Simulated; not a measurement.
# How fast states decay through RbTeIO2

Aim: relax a made-up compound, RbTeIO2, and see how good a tunnel barrier it would be. It is built by putting Te for part of the O in the RbIO3 structure of space group R3m, with the volume rescaled by atomic radii. The parent structure comes from the Materials Project.

Method: PBE DFT, plane waves, PAW files, in the first sound run; inputs show where later runs differ.

Most raw output is cut from this account.

The structure was built from a prototype and need not be the compound's stable phase.

## (1) Starting point

Symmetry: Cm, No. 8, monoclinic system. The conventional cell has a = 6.815 Å, b = 6.781 Å, c = 4.807 Å, α = 90.00°, β = 90.40°, γ = 90.00°. Nearest to Rb lie 8 O at 3.29 to 3.58 Å and 4 Te at 3.29 to 3.58 Å. Nearest to I lie 4 O at 1.93 to 2.90 Å and 2 Te at 1.93 to 2.90 Å. O has 2 I at 1.93 to 2.90 Å and 4 Rb at 3.29 to 3.58 Å nearest. Te has 2 I at 1.93 to 2.90 Å and 4 Rb at 3.29 to 3.58 Å nearest. It derives from RbIO3. Te for part of the O in the RbIO3 structure of space group R3m. Farther neighbours and most contacts between anions are not listed.

## (2) Relaxing the new crystal

The substituted atoms don't fit the parent's cell, so cell and atoms relax together. A small smearing keeps the run stable in case the gap closes on the way.

File input.yaml:

```yaml
crystal:
  lattice:
    - [3.3904478703, 1.9574759906, 2.7888600044]
    - [-3.3904478703, 1.9574759906, 2.7888600044]
    - [0.0, -3.9149519811, 2.7888600044]
  atoms:
    - { symbol: Rb, position: [0.51564295, 0.51564295, 0.51564295] }
    - { symbol: I, position: [0.0010502, 0.0010502, 0.0010502] }
    - { symbol: O, position: [0.03653259, 0.60194167, 0.03653259] }
    - { symbol: O, position: [0.03653259, 0.03653259, 0.60194167] }
    - { symbol: Te, position: [0.60194167, 0.03653259, 0.03653259] }
kpoints:
  mp_grid: { grid: [4, 4, 4] }
scf:
  occupations: { method: gaussian, width: 0.03 }
hamiltonian:
  xc: pbe
output:
  forces: true
  stress: true
relax:
  f_tol: 0.02
  max_steps: 60
  cell: {}
```

Launch:

```
> dft run input.yaml --threads 2 --pin off --max-ram 4096MiB --backend cpu --events-out ev --progress --plain --runs-dir out
```

It took 3 min on 2 threads of Intel Xeon Platinum 8375C at 2.90GHz (Ice Lake), shared host; peak memory 0.52 GiB; 5.7 min of CPU time.

Relaxation path (22 of 39):

| step | energy less that of the first step (eV) | largest force component (eV/Å) | pressure (GPa) | volume (Å³) |
| --- | --- | --- | --- | --- |
| 1 | 0.0000 | 26.9069 | 40.29 | 111.05 |
| 3 | -8.0666 | 2.1609 | 8.50 | 123.13 |
| 5 | -9.1262 | 0.4370 | 0.73 | 144.38 |
| 6 | -9.1656 | 0.3545 | -0.14 | 146.27 |
| 8 | -9.2472 | 0.1186 | 0.15 | 143.13 |
| 10 | -9.2850 | 0.1006 | 0.09 | 141.44 |
| 12 | -9.2913 | 0.0124 | 0.03 | 142.05 |
| 14* | -9.5544 | 0.0114 | 2.08 | 142.18 |
| 15 | -9.6596 | 0.1484 | 0.78 | 149.31 |
| 17 | -9.7032 | 0.4137 | -0.66 | 161.44 |
| 19 | -9.7207 | 0.0616 | -0.21 | 161.75 |
| 21 | -9.7257 | 0.0433 | 0.10 | 160.58 |
| 23 | -9.7255 | 0.0627 | -0.06 | 160.69 |
| 25* | -9.7982 | 0.0109 | 0.33 | 160.54 |
| 26 | -9.8088 | 0.1273 | 0.27 | 162.55 |
| 28 | -9.8138 | 0.0423 | -0.06 | 165.70 |
| 30 | -9.8169 | 0.0211 | 0.00 | 164.87 |
| 32* | -9.8288 | 0.0090 | 0.04 | 164.82 |
| 34 | -9.8298 | 0.0250 | -0.01 | 165.88 |
| 35 | -9.8293 | 0.0809 | -0.04 | 165.94 |
| 37* | -9.8325 | 0.0032 | 0.01 | 165.64 |
| 39* | -9.8329 | 0.0052 | 0.00 | 165.88 |

Relaxation steps marked * repeat the geometry before them on a plane-wave basis chosen anew for their cell, so energy and pressure can jump there. Other such steps can lie between the rows shown. Relaxation steps 10, 23, 35 were tried and not accepted.

The run keeps the 2 symmetry operations that it works with, so distortions that break them were not tested.

| cell as run | before | after | change |
| --- | --- | --- | --- |
| a (Å) | 4.807 | 6.696 | +39.3 % |
| b (Å) | 4.807 | 5.031 | +4.7 % |
| c (Å) | 4.807 | 5.031 | +4.7 % |
| α (°) | 89.72 | 88.69 | -1.1 % |
| β (°) | 89.72 | 81.62 | -9.0 % |
| γ (°) | 89.72 | 81.62 | -9.0 % |
| volume (Å³/atom) | 22.21 | 33.18 | +49.4 % |

The atoms that moved most (Å, as changes of fractional coordinates times the final cell):

| atom | dx | dy | dz | length |
| --- | --- | --- | --- | --- |
| Rb1 | -0.712 | -0.411 | -0.805 | 1.150 |
| O3 | 0.176 | 0.236 | 0.661 | 0.724 |
| O4 | 0.292 | 0.034 | 0.661 | 0.724 |
| Te5 | 0.297 | 0.172 | -0.527 | 0.629 |
| I2 | -0.053 | -0.031 | 0.010 | 0.062 |

The relaxed structure:

```cif
data_structure
_symmetry_space_group_name_H-M 'P 1'
_symmetry_Int_Tables_number 1
_cell_length_a 6.6960
_cell_length_b 5.0309
_cell_length_c 5.0309
_cell_angle_alpha 88.693
_cell_angle_beta 81.617
_cell_angle_gamma 81.617
_cell_volume 165.88
loop_
_atom_site_label
_atom_site_type_symbol
_atom_site_fract_x
_atom_site_fract_y
_atom_site_fract_z
_atom_site_occupancy
Rb1 Rb 0.34683 0.50393 0.50393 1
I2 I 0.99356 0.00771 0.00771 1
O3 O 0.12092 0.66531 0.06682 1
O4 O 0.12092 0.06682 0.66531 1
Te5 Te 0.60947 0.94793 0.94793 1
```

This step gave:

| Property | Result |
| --- | --- |
| free energy | -18892.4450 eV |
| Fermi energy | 4.200 eV |
| pressure | -0.003163 GPa |

The largest force component on a free atom ends at 0.0052 eV/Å.

## (3) Band edges

The energy window and the wavevectors of the next steps follow from the band edges, so these are searched first, off the mesh as well.

File input.yaml:

```yaml
crystal:
  lattice:
    - [4.4222461053, 2.5531849794, 4.3313877093]
    - [-3.2470648343, 2.1859338181, 3.1604771932]
    - [0.2695418003, -3.9050075432, 3.1604771932]
  atoms:
    - { symbol: Rb, position: [0.346833411, 0.503929522, 0.503929522] }
    - { symbol: I, position: [-0.0064401517, 0.0077144102, 0.0077144102] }
    - { symbol: O, position: [0.1209190007, 0.6653072122, 0.0668182956] }
    - { symbol: O, position: [0.1209190007, 0.0668182956, 0.6653072122] }
    - { symbol: Te, position: [0.6094687393, -0.0520694399, -0.0520694399] }
kpoints:
  mp_grid: { grid: [6, 6, 6] }
  band_path: { path: [VBM, CBM], npoints: 30 }
scf:
  occupations: { method: fixed }
hamiltonian:
  xc: pbe
output:
  eigenvalues: true
  write_potential: true
  write_density: true
  volumetric_format: npy
```

Wall time 61 s (2 threads); peak memory 0.61 GiB.

This step gave:

```
free energy         : -18892.4460 eV
Fermi energy        : 3.320 eV
gap on the k-mesh   : 1.773 eV
gap on path         : 1.757 eV, by band count; negative where bands overlap
direct gap on path  : 1.863 eV
edge places on path : 0, 1.074 1/A along the path
```

Electronic bands along the path, in eV, zero at the Fermi level (highest filled level under fixed occupations); v1 is the highest filled band, c1 the lowest empty one:

| point | v4 | v3 | v2 | v1 | c1 | c2 | c3 | c4 |
| --- | --- | --- | --- | --- | --- | --- | --- | --- |
| VBM | -1.84 | -1.46 | -0.29 | 0.00 | 1.86 | 2.71 | 3.17 | 4.99 |
| halfway | -1.89 | -1.10 | -0.32 | -0.17 | 2.25 | 2.69 | 3.21 | 4.64 |
| CBM | -1.94 | -1.28 | -0.53 | -0.34 | 1.76 | 2.62 | 3.30 | 5.84 |

The searched edges give 1.76 eV, against 1.77 eV on the mesh.

## (4) Complex bands

This step: PBE DFT, plane waves, PAW files; complex bands by layer matching along the plane's normal.

The same crystal is laid in a cell whose first two vectors span the (010) plane (indices of the standard conventional cell, whose axes can be ordered otherwise than in the bulk input). At fixed energy and wavevector in the plane the solver finds all kz, real and complex. A few wavevectors are listed, (0, 0) and (0, -0.5) in units of the plane's reciprocal vectors; the slowest state needn't be among them.

File input.yaml:

```yaml
crystal:
  lattice:
    - [7.195507087, 0.0, 0.0]
    - [1.365025587, 6.55535192, 0.0]
    - [3.597753544, 0.0, 3.516606635]
  atoms:
    - { symbol: Rb, position: [0.503929522, 0.346833411, 0.0] }
    - { symbol: I, position: [0.0077144102, 0.9935598483, 0.0] }
    - { symbol: O, position: [0.0668182956, 0.1209190007, 0.5984889166] }
    - { symbol: O, position: [0.6653072122, 0.1209190007, 0.4015110834] }
    - { symbol: Te, position: [0.9479305601, 0.6094687393, 0.0] }
kpoints:
  mp_grid: { grid: [6, 4, 6] }
scf:
  occupations: { method: fixed }
hamiltonian:
  xc: pbe
output:
  eigenvalues: true
  transmission:
    leads: [[0, 0]]
    kpoints: [[0.0, 0.0], [0.0, -0.5]]
    e_range: [-1.0, 2.76]
    de: 0.08
```

It took 2 min on 2 threads; peak memory 1.3 GiB; 3.2 min of CPU time.

This step gave:

```
free energy                                               : -18892.4459 eV
gap on the k-mesh                                         : 1.778 eV
level to which the leads are filled                       : 0.8891 eV from the Fermi level
decay constant at the filling level, zone centre          : 0.3410 Å⁻¹
decay constant at the filling level, slowest listed point : 0.341 Å⁻¹
```

K parallel (0, 0); values up to 1.5 1/Å, a degenerate pair printed once or twice; energies at which all values exceed this have no row. The Im kz of the slowest decaying states by energy, zero at the highest filled level on the SCF mesh:

```csv
energy (eV),decay 1 (Å⁻¹),decay 2 (Å⁻¹),decay 3 (Å⁻¹),decay 4 (Å⁻¹)
-1.00,0.283,0.439,0.486,0.611
-0.76,0.287,0.291,0.533,0.621
-0.44,0.403,0.610,0.640,0.749
-0.20,0.473,0.653,0.658,0.727
-0.04,0.0831,0.128,0.509,0.661
0.04,0.188,0.526,0.664,0.689
0.36,0.285,0.355,0.541,0.676
0.60,0.317,0.426,0.501,0.665
0.92,0.341,0.475,0.507,0.606
1.16,0.350,0.456,0.547,0.669
1.40,0.353,0.435,0.526,0.623
1.72,0.346,0.397,0.485,0.546
1.96,0.323,0.355,0.442,0.468
2.20,0.0204,0.280,0.344,0.409
2.52,0.0904,0.255,0.351,0.454
2.76,0.173,0.326,0.326,0.460
```

K parallel (0, -0.5); values up to 1.5 1/Å, a degenerate pair printed once or twice; energies at which all values exceed this have no row. The Im kz of the slowest decaying states by energy, zero at the highest filled level on the SCF mesh:

```
energy (eV)  decay 1 (Å⁻¹)  decay 2 (Å⁻¹)  decay 3 (Å⁻¹)  decay 4 (Å⁻¹)
      -1.00          0.368          0.476          0.544          0.618
      -0.84          0.404          0.459          0.552          0.599
      -0.68          0.330          0.461          0.528          0.555
      -0.52         0.0784          0.536          0.551          0.557
      -0.36          0.552          0.566          0.574          0.602
      -0.28         0.0873          0.558          0.575          0.579
      -0.12          0.284          0.570          0.582          0.596
      -0.04          0.326          0.574          0.581          0.606
       0.04          0.118          0.356          0.579          0.579
       0.20          0.239          0.396          0.573          0.586
       0.36          0.295          0.422          0.563          0.591
       0.52          0.329          0.439          0.550          0.594
       0.68          0.350          0.450          0.534          0.595
       0.84          0.365          0.456          0.513          0.595
       0.92          0.370          0.458          0.501          0.594
       1.08          0.376          0.459          0.472          0.591
       1.24          0.379          0.435          0.458          0.587
       1.40          0.378          0.385          0.456          0.580
       1.56          0.310          0.373          0.453          0.571
       1.72          0.150          0.362          0.451          0.560
       1.88          0.129          0.338          0.457          0.547
       2.04         0.0884          0.326          0.480          0.529
       2.12         0.0933          0.334          0.502          0.519
       2.28          0.328          0.495          0.552          0.639
       2.44          0.303          0.466          0.599          0.640
       2.60          0.256          0.428          0.641          0.643
       2.76          0.137          0.238          0.377          0.607
```

At the listed wavevectors the last open channel is at -0.04 eV and the next at +1.80 eV on the grid. At +0.92 eV, the grid energy nearest the filling level (the middle of the gap on the SCF mesh), the slowest state at the listed wavevectors decays with κ = 0.341 Å⁻¹, its amplitude falling by e over 2.9 Å. Through 1 nm of this crystal that state's transmission falls by exp(−2 × 0.341 Å⁻¹ × 10 Å) = 0.0011.

## (5) Decay over the two-dimensional zone

The listed points could miss the slowest state, so one energy near mid-gap is solved on a mesh of 8×8.

Changes to input.yaml since step 4:

```diff
@@ -19,6 +19,2 @@
   eigenvalues: true
-  transmission:
-    leads: [[0, 0]]
-    kpoints: [[0.0, 0.0], [0.0, -0.5]]
-    e_range: [-1.0, 2.76]
-    de: 0.08
+  transmission: { leads: [[0, 0]], kmesh: [8, 8], e_range: [0.88, 0.89], de: 0.05 }
```

Run time: 2.2 min. Hardware: 2 threads; peak memory 1.5 GiB; 4.3 min of CPU time.

This step gave:

| Property | Result |
| --- | --- |
| least decay constant on the mesh | 0.3389 Å⁻¹ |

Slowest decay constant (1/Å; 0 where a channel is open) over k1 and k2. At 0.8800 eV from the Fermi level.

Ten even steps from '_' (0.339) to '@' (0.490):
```
%%%%**==..**@@@@
%%##++==..--@@%%
****++==__..++**
%%%%@@**__**@@%%
****++..__==++**
%%%%@@--..==++##
%%@@@@**..==**%%
%%@@##++..++##@@
```
Columns: k1 (b1) from -0.5 to 0.375; rows upwards: k2 (b2) from -0.5 to 0.375.

The least value on the mesh is 0.339 Å⁻¹ at +0.88 eV. At that energy the listed points give about 0.339 Å⁻¹ by interpolation, so the mesh holds no clearly slower state.

## (6) Band edges at another level

This step: PBEsol DFT, plane waves, PAW files.

The edges again with PBEsol, at the same atoms.

File input.yaml:

```yaml
crystal:
  lattice:
    - [4.4222461053, 2.5531849794, 4.3313877093]
    - [-3.2470648343, 2.1859338181, 3.1604771932]
    - [0.2695418003, -3.9050075432, 3.1604771932]
  atoms:
    - { symbol: Rb, position: [0.346833411, 0.503929522, 0.503929522] }
    - { symbol: I, position: [-0.0064401517, 0.0077144102, 0.0077144102] }
    - { symbol: O, position: [0.1209190007, 0.6653072122, 0.0668182956] }
    - { symbol: O, position: [0.1209190007, 0.0668182956, 0.6653072122] }
    - { symbol: Te, position: [0.6094687393, -0.0520694399, -0.0520694399] }
kpoints:
  mp_grid: { grid: [6, 6, 6] }
  band_path: { path: [VBM, CBM], npoints: 30 }
scf:
  occupations: { method: fixed }
hamiltonian:
  xc: pbesol
output:
  eigenvalues: true
```

Elapsed: 73 s, on 2 threads; peak memory 0.62 GiB; 2.4 min of CPU time.

This step gave:

| Item | Value |
| --- | --- |
| free energy | -18669.6354 eV |
| Fermi energy | 3.221 eV |
| gap on the k-mesh | 1.728 eV |
| gap on path | 1.715 eV, by band count; negative where bands overlap |
| direct gap on path | 1.824 eV |
| edge places on path | 0, 0.4522 1/A along the path |

The electronic bands at the labelled points (eV, zero at the Fermi level (highest filled level under fixed occupations); v1 is the highest filled band, c1 the lowest empty one):

```
  point     v4     v3     v2     v1    c1    c2    c3    c4
    VBM  -1.84  -1.46  -0.30   0.00  1.82  2.67  3.12  4.91
halfway  -1.84  -1.42  -0.32  -0.07  1.78  2.67  3.24  4.71
    CBM  -1.82  -1.26  -0.39  -0.26  1.72  2.60  3.34  4.97
```

The searched edges give 1.72 eV, against 1.73 eV on the mesh.

## (7) Complex bands at another level

This step: PBEsol DFT, plane waves, PAW files; complex bands by layer matching along the plane's normal.

The complex bands at that level, over its own gap, at (0, 0) and (0.4115, 0.2917).

File input.yaml:

```yaml
crystal:
  lattice:
    - [7.195507087, 0.0, 0.0]
    - [1.365025587, 6.55535192, 0.0]
    - [3.597753544, 0.0, 3.516606635]
  atoms:
    - { symbol: Rb, position: [0.503929522, 0.346833411, 0.0] }
    - { symbol: I, position: [0.0077144102, 0.9935598483, 0.0] }
    - { symbol: O, position: [0.0668182956, 0.1209190007, 0.5984889166] }
    - { symbol: O, position: [0.6653072122, 0.1209190007, 0.4015110834] }
    - { symbol: Te, position: [0.9479305601, 0.6094687393, 0.0] }
kpoints:
  mp_grid: { grid: [6, 4, 6] }
scf:
  occupations: { method: fixed }
hamiltonian:
  xc: pbesol
output:
  eigenvalues: true
  transmission:
    leads: [[0, 0]]
    kpoints: [[0.0, 0.0], [0.4115, 0.2917]]
    e_range: [-1.0, 2.72]
    de: 0.07
```

Elapsed: 2.5 min, on 2 threads; peak memory 1.3 GiB.

This step gave:

* free energy: -18669.6353 eV
* gap on the k-mesh: 1.733 eV
* level to which the leads are filled: 0.8665 eV from the Fermi level
* decay constant at the filling level, zone centre: 0.3339 Å⁻¹
* decay constant at the filling level, slowest listed point: 0.3339 Å⁻¹

K parallel (0, 0); values up to 1.5 1/Å, a degenerate pair printed once or twice; energies at which all values exceed this have no row. The Im kz of the slowest decaying states by energy, zero at the highest filled level on the SCF mesh:

```csv
energy (eV),decay 1 (Å⁻¹),decay 2 (Å⁻¹),decay 3 (Å⁻¹),decay 4 (Å⁻¹)
-1.00,0.271,0.430,0.484,0.607
-0.79,0.283,0.301,0.524,0.616
-0.65,0.0835,0.306,0.557,0.624
-0.44,0.401,0.608,0.636,0.742
-0.23,0.463,0.648,0.651,0.723
-0.09,0.0946,0.496,0.654,0.673
-0.02,0.134,0.511,0.657,0.681
0.12,0.233,0.543,0.662,0.694
0.33,0.277,0.340,0.543,0.669
0.47,0.297,0.386,0.511,0.670
0.68,0.320,0.441,0.488,0.646
0.82,0.330,0.474,0.477,0.621
1.03,0.340,0.460,0.545,0.678
1.24,0.345,0.443,0.531,0.645
1.38,0.346,0.430,0.517,0.616
1.59,0.342,0.406,0.492,0.567
1.80,0.331,0.375,0.459,0.508
1.94,0.309,0.347,0.432,0.458
2.15,0.0556,0.281,0.352,0.404
2.36,0.102,0.269,0.360,0.439
2.50,0.0566,0.248,0.343,0.449
2.71,0.168,0.317,0.320,0.454
```

(Continued in part 2 of 2.)

[Logs are printed without paths, hosts, clocks, repeated set-up lines and the standing remarks that a program may print on its own settings, such as how far it seeks lower states.]

[Hosts, paths, dates, database ids (printed as entryN), source tags and the programs' standing remarks are cut or masked in the printed files.]
